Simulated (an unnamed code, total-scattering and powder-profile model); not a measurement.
# A powder scan of BaTi3Ni

Simulated profile: kinematic lines, pseudo-Voigt shape with a Gaussian part from the instrument and a Lorentzian part 0.9λ/(D cos θ) + 4ε tan θ from the sample; no absorption or asymmetry.

Set-up: Co Kα1+Kα2 X-rays, λ = 1.789 Å (Kα1); 5° to 80° in steps of 0.013°; instrument width H² = U tan²θ + V tan θ + W with U = 0.0146, V = -0.00438, W = 0.00803 deg²; strongest peak 10000 counts, Poisson noise, background 5 % of it at low angle. The phase is pure BaTi3Ni. The structure is made up (other elements in a known structure type) and was relaxed with DFT (PBE) in that symmetry; it need not be stable. Peaks picked from the smoothed scan:

```csv
2θ (°),height,FWHM (°)
17.820,1.5,0.257
24.797,31.8,0.223
32.897,16.8,0.219
35.712,100.0,0.242
37.657,73.4,0.239
47.203,45.0,0.265
49.629,1.8,0.277
51.669,8.4,0.284
54.039,6.6,0.304
55.334,1.3,0.293
60.570,32.9,0.395
65.884,24.2,0.332
68.960,10.9,0.340
70.557,0.7,0.421
72.559,4.9,0.352
74.520,1.2,0.317
75.657,1.6,0.383
76.498,2.1,0.402
78.514,1.8,0.340
```

Picked widths are read at half the prominence, so those of peaks with close neighbours or at the end of the range are artefacts. Each line has a Kα2 partner, which isn't picked apart here.

Q: What cell do the peaks give, and how far can it be trusted?

On tetragonal axes (1/d² = (h² + k²)/a² + l²/c²) the peaks free of neighbours at other d are 24.797° = 101, 32.897° = 110, 37.657° = 112, 47.203° = 200, 51.669° = 105, 54.039° = 211, 65.884° = 116, 68.960° = 220, 72.559° = 215, 75.657° = 206, 76.498° = 008, 78.514° = 310. Least squares on the picked positions gives a = 4.4688 Å, c = 11.5570 Å, r.m.s. 0.0140° in 2θ. The other picked peaks are weak, overlap or lie at the end of the range, and are left out of the fit. Where Kα1 and Kα2 aren't resolved the maximum lies above the Kα1 position, which biases the cell low.

The simulation used a = 4.4699 Å, c = 11.5607 Å in I-4m2, with crystallites of 60 nm; 21 lines above 0.2 % of the strongest lie in the range and 19 maxima were picked. The fitted edges miss the true ones by up to 0.0037 Å.

All indices obey h+k+l=2n, so the lattice is body-centred (I). The space group sets no further condition on zones or rows. Absences alone leave I4, I-4, I4/m, I422, I4mm, I-4m2, I-42m and I4/mmm; intensities must choose among them.

Run time: 2.6 min on 4 threads of Arm Neoverse V2, shared host (unnamed code, cell relaxation, PBE, spin-polarised, BaTi3Ni, 5 atoms, k-mesh 8×8×8, cutoff 420 eV).

[Logs are printed without paths, hosts, clocks, repeated set-up lines and the standing remarks that a program may print on its own settings, such as how far it seeks lower states.]

[A formula made up here can match a known compound.]
